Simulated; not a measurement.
G0W0 rungs for AlP (honeycomb monolayer).

The cell holds 2 atoms: 1 Al and 1 P. Its edges and angles: a = 3.894 Å, b = 3.894 Å, c = 23.200 Å, α = 90.0°, β = 90.0°, γ = 120.0°. Vacuum lies along c.

```
Al P
1.0
     3.89352    0.00000    0.00000
    -1.94676    3.37188    0.00000
     0.00000    0.00000   23.20000
Al P
1 1
Direct
  0.33333 0.66667 0.49961
  0.66667 0.33333 0.50039
```

The structure was relaxed with LDA. The runs that relaxed it are not among those shown.

Runs so far (start LDA, PAW set soft_1 files, 6×6×1 mesh). Times are wall times on 4 threads of Arm Neoverse V2, shared host, good to a factor of about two.

```csv
bands summed,cutoff (eV),gap on the mesh (eV),time
101,27,3.933,11 s
278,54,4.012,52 s
594,90,4.078,4.1 min
```

Q: What should the next rung give, with 1088 bands and screening to 135 eV, and where is the limit?

The error falls about as one over the bands when the cutoff rises with them. A line through the two highest rungs given predicts 4.105 eV; the run gave 4.113 eV, close to it. The two highest rungs put the limit near 4.156 eV, the pair below near 4.137 eV; their difference is a rough measure of what is unsettled in bands and cutoff; the mesh is a separate error.

Gaps are over the mesh's points; an edge off the mesh would be missed. Limits: not at the basis limit; coarse mesh for a sheet.

[Paths, hosts, dates, memory and timing lines, banners, echoed tables and standing remarks are left out of the program output.]

[Logs are printed without paths, hosts, clocks, repeated set-up lines and the standing remarks that a program may print on its own settings, such as how far it seeks lower states.]

[Runs of the session that timed out or met a known fault of the program may be left out.]

[Cells called generated may have been cut or substituted from an entry of the Crystallography Open Database or the Materials Project.]

[Hosts, paths, dates, database ids (printed as entryN), source tags and the programs' standing remarks are cut or masked in the printed files.]
